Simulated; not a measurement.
# V/MgO/Au: conductance against the thickness of the layer, part 2 of 3

Aim: the conductance of V/MgO/Au junctions as the barrier thickens. The lower electrode is V bcc(001), the upper one Au fcc(001); the barrier is MgO rock salt(001) (non-polar). In the first transport cell, after relaxation, the nearest pair of electrode and barrier is V–O at 2.01 Å, along the normal, at the lower face and Au–Mg at 3.04 Å, along the normal, at the upper one. All share a net of side 3.005 Å, which strains the lower electrode by +0.8 %, the upper one by +2.2 % and the barrier by +0.0 %, against typed lattice constants near PBE's. The first steps treat the bulk electrodes alone.

PBE DFT, plane waves, PAW files (the session's first sound run).

So far, transmission at the Fermi level (a spin, zone mean): step 5 (the open system: T(E)) 1.6e-5. Also channels of the lower lead: step 5 2.41.

## 6. Conductance, atomic planes in the barrier 2, gap between the electrodes 7.36 Å

System of this step: V/MgO/Au. The cell holds 23 atoms: 11 V, 2 O, 2 Mg and 8 Au. Its edges and angles: a = 3.005 Å, b = 3.005 Å, c = 50.143 Å, α = 90.0°, β = 90.0°, γ = 90.0°. Regions: left electrode, 11 atoms (11 V); barrier, 4 atoms (2 O and 2 Mg); right electrode, 8 atoms (8 Au). Vacuum lies along c.

The conductance needs T(E) within ten thermal energies of the Fermi level, on steps under 1.5 kT, and a finer mesh (28×28), since the current can rest on few wavevectors.

input.yaml reads:

```yaml
crystal:
  lattice:
    - [3.005, 0.0, 0.0]
    - [0.0, 3.005, 0.0]
    - [0.0, 0.0, 50.1432116834]
  atoms:
    - { symbol: V, position: [0.0, 0.0, 0.1396001525] }
    - { symbol: V, position: [0.5, 0.5, 0.1694356401] }
    - { symbol: V, position: [0.0, 0.0, 0.1992711276] }
    - { symbol: V, position: [0.5, 0.5, 0.2291066151] }
    - { symbol: V, position: [0.0, 0.0, 0.2589421027] }
    - { symbol: V, position: [0.5, 0.5, 0.2887775902] }
    - { symbol: V, position: [0.0, 0.0, 0.3186130778] }
    - { symbol: V, position: [0.5, 0.5, 0.3484485653] }
    - { symbol: V, position: [0.0, 0.0, 0.3782840528] }
    - { symbol: V, position: [0.5, 0.5, 0.4081195404] }
    - { symbol: V, position: [0.0, 0.0, 0.4350265746] }
    - { symbol: O, position: [0.0, 0.0, 0.4751863494] }
    - { symbol: Mg, position: [0.5, 0.5, 0.4768858571] }
    - { symbol: O, position: [0.5, 0.5, 0.5177520536] }
    - { symbol: Mg, position: [0.0, 0.0, 0.5210800652] }
    - { symbol: Au, position: [0.0, 0.0, 0.5817925815] }
    - { symbol: Au, position: [0.5, 0.5, 0.6214160237] }
    - { symbol: Au, position: [0.0, 0.0, 0.661246661] }
    - { symbol: Au, position: [0.5, 0.5, 0.7010772983] }
    - { symbol: Au, position: [0.0, 0.0, 0.7409079356] }
    - { symbol: Au, position: [0.5, 0.5, 0.7807385729] }
    - { symbol: Au, position: [0.0, 0.0, 0.8205692102] }
    - { symbol: Au, position: [0.5, 0.5, 0.8603998475] }
kpoints:
  mp_grid: { grid: [10, 10, 1] }
scf:
  occupations: { method: fermi_dirac, width: 0.1 }
  max_iter: 150
hamiltonian:
  xc: pbe
output:
  transmission:
    kmesh: [28, 28]
    e_range: [-0.26, 0.27]
    de: 0.0375
    leads: [[4, 5], [19, 20]]
```

Run with:

```sh
> dft run input.yaml --threads 4 --pin off --max-ram 12288MiB --backend cpu --events-out ev --progress --plain --runs-dir out
```

Run time: 3.9 min. Hardware: 4 threads of Arm Neoverse V2, shared host; peak memory 2.8 GiB; 14 min of CPU time.

Numbers from this step:

One spin. Transmission, zone mean against energy, zero at the Fermi level:

```
energy (eV)  transmission, zone mean
     -0.260                  0.00683
     -0.223                  0.00679
     -0.185                  0.00620
     -0.147                  0.00619
     -0.110                  0.00555
     -0.072                  0.00602
     -0.035                  0.00545
      0.003                  0.00515
      0.040                  0.00518
      0.077                  0.00488
      0.115                  0.00496
      0.152                  0.00481
      0.190                  0.00471
      0.228                  0.00481
      0.265                  0.00468
```

One spin. The open channels, zone mean by energy, zero at the Fermi level:

```
energy (eV)  lower lead  upper lead
     -0.260        2.84       0.955
     -0.223        2.93       0.966
     -0.185        2.89       0.976
     -0.147        2.84       0.991
     -0.110        2.78        1.00
     -0.072        2.73       0.991
     -0.035        2.64        1.01
      0.003        2.54        1.01
      0.040        2.42        1.01
      0.077        2.32        1.02
      0.115        2.25        1.01
      0.152        2.18        1.01
      0.190        2.12        1.02
      0.228        1.99        1.02
      0.265        1.89        1.03
```

Transmission over k1 and k2. At 0.0025 eV from the Fermi level.

Values in units of 1e-2, 12 rows by 16 columns, each cell a mean:
```
0.0 0.1 0.1 0.0 0.0 0.2 1.3 2.1 1.8 2.0 0.7 0.1 0.0 0.0 0.1 0.0
0.0 0.1 0.0 0.0 0.0 0.1 1.1 2.5 2.8 2.0 0.5 0.0 0.0 0.0 0.0 0.1
0.0 0.0 0.0 0.0 0.0 0.1 0.4 1.2 1.8 0.8 0.2 0.0 0.0 0.0 0.0 0.0
0.1 0.1 0.1 0.0 0.1 0.1 0.2 0.2 0.1 0.2 0.2 0.1 0.0 0.0 0.1 0.1
0.9 1.5 1.3 0.6 0.3 0.3 0.7 0.2 0.2 0.4 0.6 0.2 0.4 0.8 1.5 1.3
0.7 2.1 2.8 2.3 0.5 0.2 0.3 0.0 0.0 0.1 0.3 0.1 1.3 2.7 2.6 1.8
0.8 2.2 2.4 1.5 0.5 0.3 0.3 0.0 0.1 0.1 0.4 0.2 0.9 1.9 2.4 1.9
0.5 0.7 0.5 0.2 0.2 0.2 0.6 0.3 0.3 0.4 0.4 0.1 0.2 0.3 0.6 0.6
0.0 0.0 0.0 0.0 0.0 0.1 0.2 0.4 0.4 0.3 0.2 0.1 0.0 0.0 0.0 0.1
0.0 0.0 0.0 0.0 0.0 0.1 0.6 1.9 2.7 1.3 0.3 0.0 0.0 0.0 0.0 0.0
0.0 0.1 0.0 0.0 0.0 0.2 1.3 2.5 2.5 2.2 0.7 0.1 0.0 0.0 0.1 0.1
0.0 0.0 0.0 0.0 0.0 0.2 1.0 1.1 0.9 1.2 0.6 0.1 0.0 0.0 0.0 0.0
```
Columns: k1 (b1) from -0.5 to 0.464; rows upwards: k2 (b2) from -0.5 to 0.464.

G = 4.6e12 S/m² (1/G = 0.218 Ω µm²). The largest error estimate is 33 %, from the leads' potential steps. In the worse lead the potential repeats within 17 meV, which the program lets pass, though it still puts 33 % of error on the junction's conductance through them. By hand, Landauer's formula with T at one energy: G = (e²/h) ΣT / A = 3.874e-5 S × 0.0103 / 9.030 Å² = 4.4e12 S/m², with T summed over both spins. The printed value averages T over the Fermi window and is 1.0 times this.

## 7. Conductance on a fine mesh, atomic planes in the barrier 3, gap between the electrodes 9.54 Å

System of this step: V/MgO/Au. The cell holds 25 atoms: 11 V, 3 O, 3 Mg and 8 Au. Cell: a = 3.005 Å, b = 3.005 Å, c = 52.327 Å, α = 90.0°, β = 90.0°, γ = 90.0°. Regions: left electrode, 11 atoms (11 V); barrier, 6 atoms (3 O and 3 Mg); right electrode, 8 atoms (8 Au). Vacuum lies along c.

Barrier layers are added or taken out in the middle, and the relaxed faces stay.

input.yaml reads:

```yaml
crystal:
  lattice:
    - [3.005, 0.0, 0.0]
    - [0.0, 3.005, 0.0]
    - [0.0, 0.0, 52.326837285]
  atoms:
    - { symbol: V, position: [0.0, 0.0, 0.133774567] }
    - { symbol: V, position: [0.5, 0.5, 0.1623650044] }
    - { symbol: V, position: [0.0, 0.0, 0.1909554418] }
    - { symbol: V, position: [0.5, 0.5, 0.2195458793] }
    - { symbol: V, position: [0.0, 0.0, 0.2481363167] }
    - { symbol: V, position: [0.5, 0.5, 0.2767267541] }
    - { symbol: V, position: [0.0, 0.0, 0.3053171916] }
    - { symbol: V, position: [0.5, 0.5, 0.333907629] }
[... 13 atom lines left out ...]
    - { symbol: Au, position: [0.5, 0.5, 0.7517199796] }
    - { symbol: Au, position: [0.0, 0.0, 0.789888464] }
    - { symbol: Au, position: [0.5, 0.5, 0.8280569485] }
    - { symbol: Au, position: [0.0, 0.0, 0.866225433] }
kpoints:
  mp_grid: { grid: [10, 10, 1] }
scf:
  occupations: { method: fermi_dirac, width: 0.1 }
  max_iter: 150
hamiltonian:
  xc: pbe
output:
  transmission:
    kmesh: [28, 28]
    e_range: [-0.26, 0.27]
    de: 0.0375
    leads: [[4, 5], [21, 22]]
```

Elapsed: 4.1 min, on 4 threads; peak memory 2.9 GiB; 15 min of CPU time.

This step gave:

One spin. The transmission, zone mean by energy, zero at the Fermi level:

```
energy (eV)  transmission, zone mean
     -0.260                   2.3e-4
     -0.223                   2.5e-4
     -0.185                   2.7e-4
     -0.147                   2.9e-4
     -0.110                   2.9e-4
     -0.072                   3.6e-4
     -0.035                   3.0e-4
      0.003                   2.7e-4
      0.040                   2.9e-4
      0.077                   2.6e-4
      0.115                   3.0e-4
      0.152                   2.8e-4
      0.190                   2.8e-4
      0.228                   3.2e-4
      0.265                   2.9e-4
```

One spin. The open channels, zone mean by energy, zero at the Fermi level:

```
energy (eV)  lower lead  upper lead
     -0.260        2.84       0.955
     -0.223        2.93       0.966
     -0.185        2.89       0.976
     -0.147        2.84       0.991
     -0.110        2.78       0.991
     -0.072        2.73       0.991
     -0.035        2.64        1.01
      0.003        2.54        1.01
      0.040        2.42        1.01
      0.077        2.32        1.02
      0.115        2.25        1.01
      0.152        2.18        1.01
      0.190        2.12        1.02
      0.228        1.99        1.02
      0.265        1.89        1.03
```

Transmission over k1 and k2. At 0.0025 eV from the Fermi level; zeros and values more than six decades under the largest are shown at that floor.

log10 of the mean of each cell; the least values stand at a floor. Values, 12 rows by 16 columns:
```
-5.8 -4.8 -4.9 -5.9 -5.2 -4.1 -3.5 -3.3 -3.3 -3.4 -3.8 -4.4 -5.9 -5.3 -4.7 -5.0
-5.2 -5.0 -5.7 -6.0 -4.7 -4.2 -3.5 -3.0 -2.9 -3.2 -3.8 -4.4 -5.3 -5.9 -5.4 -4.9
-5.3 -6.2 -5.4 -5.6 -5.6 -4.7 -3.6 -2.9 -2.7 -3.2 -4.0 -5.1 -5.9 -5.4 -5.7 -5.8
-4.5 -4.2 -4.2 -4.7 -4.9 -4.3 -3.7 -3.5 -3.6 -3.5 -3.9 -4.5 -5.0 -4.5 -4.2 -4.3
-3.6 -3.5 -3.4 -3.4 -3.6 -3.6 -3.1 -3.6 -3.4 -3.3 -3.2 -3.7 -3.6 -3.4 -3.5 -3.5
-3.7 -3.3 -3.0 -2.7 -3.0 -3.6 -3.4 -4.0 -4.3 -3.7 -3.4 -3.6 -2.7 -2.8 -3.2 -3.3
-3.6 -3.3 -3.1 -2.9 -3.2 -3.5 -3.4 -4.1 -3.8 -3.8 -3.3 -3.6 -3.0 -2.9 -3.2 -3.3
-3.8 -3.8 -3.8 -4.0 -4.1 -3.8 -3.2 -3.5 -3.5 -3.3 -3.4 -4.0 -4.1 -3.8 -3.8 -3.8
-5.0 -4.7 -4.6 -5.1 -5.4 -4.6 -3.7 -3.2 -3.1 -3.4 -4.0 -4.9 -5.6 -4.8 -4.5 -4.9
-5.7 -5.7 -6.1 -5.9 -5.0 -4.5 -3.5 -2.8 -2.7 -3.1 -3.9 -4.7 -5.5 -5.9 -6.1 -5.5
-5.2 -4.7 -5.3 -6.3 -4.8 -4.1 -3.5 -3.2 -3.2 -3.3 -3.8 -4.3 -5.7 -5.8 -5.0 -4.7
-8.5 -5.2 -5.1 -5.9 -5.2 -4.2 -3.6 -3.6 -3.6 -3.5 -3.7 -4.7 -5.4 -5.4 -5.0 -5.7
```
Columns: k1 (b1) from -0.5 to 0.464; rows upwards: k2 (b2) from -0.5 to 0.464.

G = 2.6e11 S/m² (1/G = 3.86 Ω µm²), 0.057 times the step before of this kind. Apart from band edges and resonances, the largest error estimate is 50 %, from the leads' potential steps. For edges and narrow resonances that could lie between the energies solved the program puts 61 %, while dropping every other energy moves G by 2.5 %. In the worse lead the potential repeats within 16 meV, which the program lets pass, though it still puts 50 % of error on the junction's conductance through them.

## 8. Conductance on a fine mesh, 27 atoms

System of this step: V/MgO/Au. The cell holds 27 atoms: 11 V, 4 O, 4 Mg and 8 Au. Cell: a = 3.005 Å, b = 3.005 Å, c = 54.510 Å, α = 90.0°, β = 90.0°, γ = 90.0°. Regions: left electrode, 11 atoms (11 V); barrier, 8 atoms (4 O and 4 Mg); right electrode, 8 atoms (8 Au). Vacuum lies along c.

input.yaml reads:

```yaml
crystal:
  lattice:
    - [3.005, 0.0, 0.0]
    - [0.0, 3.005, 0.0]
    - [0.0, 0.0, 54.5104628866]
  atoms:
    - { symbol: V, position: [0.0, 0.0, 0.1284157138] }
    - { symbol: V, position: [0.5, 0.5, 0.1558608516] }
    - { symbol: V, position: [0.0, 0.0, 0.1833059894] }
    - { symbol: V, position: [0.5, 0.5, 0.2107511273] }
    - { symbol: V, position: [0.0, 0.0, 0.2381962651] }
    - { symbol: V, position: [0.5, 0.5, 0.2656414029] }
    - { symbol: V, position: [0.0, 0.0, 0.2930865408] }
    - { symbol: V, position: [0.5, 0.5, 0.3205316786] }
[... 15 atom lines left out ...]
    - { symbol: Au, position: [0.0, 0.0, 0.7616657878] }
    - { symbol: Au, position: [0.5, 0.5, 0.7983052872] }
    - { symbol: Au, position: [0.0, 0.0, 0.8349447867] }
    - { symbol: Au, position: [0.5, 0.5, 0.8715842862] }
kpoints:
  mp_grid: { grid: [10, 10, 1] }
scf:
  occupations: { method: fermi_dirac, width: 0.1 }
  max_iter: 150
hamiltonian:
  xc: pbe
output:
  transmission:
    kmesh: [28, 28]
    e_range: [-0.26, 0.27]
    de: 0.0375
    leads: [[4, 5], [23, 24]]
```

It took 4.6 min on 4 threads; peak memory 3.2 GiB; 16 min of CPU time.

G = 2.0e10 S/m² (1/G = 50.0 Ω µm²), 0.077 times the step before of this kind. Apart from band edges and resonances, the largest error estimate is 60 %, from the leads' potential steps. For edges and narrow resonances that could lie between the energies solved the program puts 136 %, while dropping every other energy moves G by 6.6 %. In the worse lead the potential repeats within 16 meV, which the program lets pass, though it still puts 60 % of error on the junction's conductance through them.

## 9. Conductance on a fine mesh, atomic planes in the barrier 5, gap between the electrodes 13.91 Å

System of this step: V/MgO/Au. The cell holds 29 atoms: 11 V, 5 O, 5 Mg and 8 Au. Its edges and angles: a = 3.005 Å, b = 3.005 Å, c = 56.694 Å, α = 90.0°, β = 90.0°, γ = 90.0°. Regions: left electrode, 11 atoms (11 V); barrier, 10 atoms (5 O and 5 Mg); right electrode, 8 atoms (8 Au). Vacuum lies along c.

input.yaml reads:

```yaml
crystal:
  lattice:
    - [3.005, 0.0, 0.0]
    - [0.0, 3.005, 0.0]
    - [0.0, 0.0, 56.6940884883]
  atoms:
    - { symbol: V, position: [0.0, 0.0, 0.123469663] }
    - { symbol: V, position: [0.5, 0.5, 0.1498577258] }
    - { symbol: V, position: [0.0, 0.0, 0.1762457886] }
    - { symbol: V, position: [0.5, 0.5, 0.2026338514] }
    - { symbol: V, position: [0.0, 0.0, 0.2290219142] }
    - { symbol: V, position: [0.5, 0.5, 0.255409977] }
    - { symbol: V, position: [0.0, 0.0, 0.2817980398] }
    - { symbol: V, position: [0.5, 0.5, 0.3081861026] }
[... 17 atom lines left out ...]
    - { symbol: Au, position: [0.5, 0.5, 0.7708454518] }
    - { symbol: Au, position: [0.0, 0.0, 0.8060737469] }
    - { symbol: Au, position: [0.5, 0.5, 0.8413020419] }
    - { symbol: Au, position: [0.0, 0.0, 0.876530337] }
kpoints:
  mp_grid: { grid: [10, 10, 1] }
scf:
  occupations: { method: fermi_dirac, width: 0.1 }
  max_iter: 150
hamiltonian:
  xc: pbe
output:
  transmission:
    kmesh: [28, 28]
    e_range: [-0.26, 0.27]
    de: 0.0375
    leads: [[4, 5], [25, 26]]
```

Wall time 4.9 min (4 threads); peak memory 3.4 GiB; 18 min of CPU time.

One spin. Transmission, zone mean against energy, zero at the Fermi level:

```
energy (eV)  transmission, zone mean
     -0.260                   1.7e-6
     -0.223                   1.7e-6
     -0.185                   1.5e-6
     -0.147                   1.5e-6
     -0.110                   1.4e-6
     -0.072                   1.6e-6
     -0.035                   1.6e-6
      0.003                   1.5e-6
      0.040                   2.6e-6
      0.077                   2.3e-6
      0.115                   4.6e-6
      0.152                   4.2e-6
      0.190                   4.7e-6
      0.228                   7.9e-6
      0.265                   6.8e-6
```

G = 1.9e9 S/m² (1/G = 538 Ω µm²), 0.093 times the step before of this kind. Apart from band edges and resonances, the largest error estimate is 38 %, from the mesh across the current. For edges and narrow resonances that could lie between the energies solved the program puts 200 %, while dropping every other energy moves G by 11 %. In the worse lead the potential repeats within 16 meV, which the program lets pass, though it still puts 32 % of error on the junction's conductance through them.

## 10. Conductance on a fine mesh, atomic planes in the barrier 6, gap between the electrodes 16.09 Å

System of this step: V/MgO/Au. The cell holds 31 atoms: 11 V, 6 O, 6 Mg and 8 Au. Cell: a = 3.005 Å, b = 3.005 Å, c = 58.878 Å, α = 90.0°, β = 90.0°, γ = 90.0°. Regions: left electrode, 11 atoms (11 V); barrier, 12 atoms (6 O and 6 Mg); right electrode, 8 atoms (8 Au). Vacuum lies along c.

input.yaml reads:

```yaml
crystal:
  lattice:
    - [3.005, 0.0, 0.0]
    - [0.0, 3.005, 0.0]
    - [0.0, 0.0, 58.8777140899]
  atoms:
    - { symbol: V, position: [0.0, 0.0, 0.1188904853] }
    - { symbol: V, position: [0.5, 0.5, 0.1442998815] }
    - { symbol: V, position: [0.0, 0.0, 0.1697092778] }
    - { symbol: V, position: [0.5, 0.5, 0.195118674] }
    - { symbol: V, position: [0.0, 0.0, 0.2205280702] }
    - { symbol: V, position: [0.5, 0.5, 0.2459374665] }
    - { symbol: V, position: [0.0, 0.0, 0.2713468627] }
    - { symbol: V, position: [0.5, 0.5, 0.296756259] }
[... 19 atom lines left out ...]
    - { symbol: Au, position: [0.0, 0.0, 0.7793442148] }
    - { symbol: Au, position: [0.5, 0.5, 0.8132659815] }
    - { symbol: Au, position: [0.0, 0.0, 0.8471877481] }
    - { symbol: Au, position: [0.5, 0.5, 0.8811095147] }
kpoints:
  mp_grid: { grid: [10, 10, 1] }
scf:
  occupations: { method: fermi_dirac, width: 0.1 }
  max_iter: 150
hamiltonian:
  xc: pbe
output:
  transmission:
    kmesh: [28, 28]
    e_range: [-0.26, 0.27]
    de: 0.0375
    leads: [[4, 5], [27, 28]]
```

Run time: 5.3 min. Hardware: 4 threads; peak memory 3.7 GiB; 19 min of CPU time.

G = 2.4e8 S/m² (1/G = 4199 Ω µm²), 0.13 times the step before of this kind. Apart from band edges and resonances, the largest error estimate is 46 %, from the mesh across the current. For edges and narrow resonances that could lie between the energies solved the program puts 243 %, while dropping every other energy moves G by 14 %. In the worse lead the potential repeats within 16 meV, which the program lets pass, though it still puts 38 % of error on the junction's conductance through them.

## 11. Conductance, atomic planes in the barrier 7, gap between the electrodes 18.28 Å

System of this step: V/MgO/Au. The cell holds 33 atoms: 11 V, 7 O, 7 Mg and 8 Au. Its edges and angles: a = 3.005 Å, b = 3.005 Å, c = 61.061 Å, α = 90.0°, β = 90.0°, γ = 90.0°. Regions: left electrode, 11 atoms (11 V); barrier, 14 atoms (7 O and 7 Mg); right electrode, 8 atoms (8 Au). Vacuum lies along c.

input.yaml reads:

```yaml
crystal:
  lattice:
    - [3.005, 0.0, 0.0]
    - [0.0, 3.005, 0.0]
    - [0.0, 0.0, 61.0613396915]
  atoms:
    - { symbol: V, position: [0.0, 0.0, 0.1146388211] }
    - { symbol: V, position: [0.5, 0.5, 0.1391395474] }
    - { symbol: V, position: [0.0, 0.0, 0.1636402736] }
    - { symbol: V, position: [0.5, 0.5, 0.1881409998] }
    - { symbol: V, position: [0.0, 0.0, 0.2126417261] }
    - { symbol: V, position: [0.5, 0.5, 0.2371424523] }
    - { symbol: V, position: [0.0, 0.0, 0.2616431785] }
    - { symbol: V, position: [0.5, 0.5, 0.2861439048] }
[... 21 atom lines left out ...]
    - { symbol: Au, position: [0.5, 0.5, 0.7872351262] }
    - { symbol: Au, position: [0.0, 0.0, 0.8199438104] }
    - { symbol: Au, position: [0.5, 0.5, 0.8526524946] }
    - { symbol: Au, position: [0.0, 0.0, 0.8853611789] }
kpoints:
  mp_grid: { grid: [10, 10, 1] }
scf:
  occupations: { method: fermi_dirac, width: 0.1 }
  max_iter: 150
hamiltonian:
  xc: pbe
output:
  transmission:
    kmesh: [28, 28]
    e_range: [-0.26, 0.27]
    de: 0.0375
    leads: [[4, 5], [29, 30]]
```

Wall time 5.7 min (4 threads); peak memory 3.9 GiB.

One spin. Table of transmission, zone mean by energy, zero at the Fermi level:

```
energy (eV)  transmission, zone mean
     -0.260                   1.1e-8
     -0.223                   1.1e-8
     -0.185                   1.1e-8
     -0.147                   1.2e-8
     -0.110                   1.4e-8
     -0.072                   2.0e-8
     -0.035                   2.3e-8
      0.003                   2.4e-8
      0.040                   5.2e-8
      0.077                   4.8e-8
      0.115                   1.4e-7
      0.152                   1.3e-7
      0.190                   1.7e-7
      0.228                   3.6e-7
      0.265                   3.2e-7
```

G = 3.4e7 S/m² (1/G = 29000 Ω µm²), 0.14 times the step before of this kind. Apart from band edges and resonances, the largest error estimate is 49 %, from the mesh across the current. For edges and narrow resonances that could lie between the energies solved the program puts 321 %, while dropping every other energy moves G by 16 %. In the worse lead the potential repeats within 16 meV, which the program lets pass, though it still puts 45 % of error on the junction's conductance through them.

[end of part 2 of 3]

[Logs are printed without paths, hosts, clocks, repeated set-up lines and the standing remarks that a program may print on its own settings, such as how far it seeks lower states.]

[Hosts, paths, dates, database ids (printed as entryN), source tags and the programs' standing remarks are cut or masked in the printed files.]
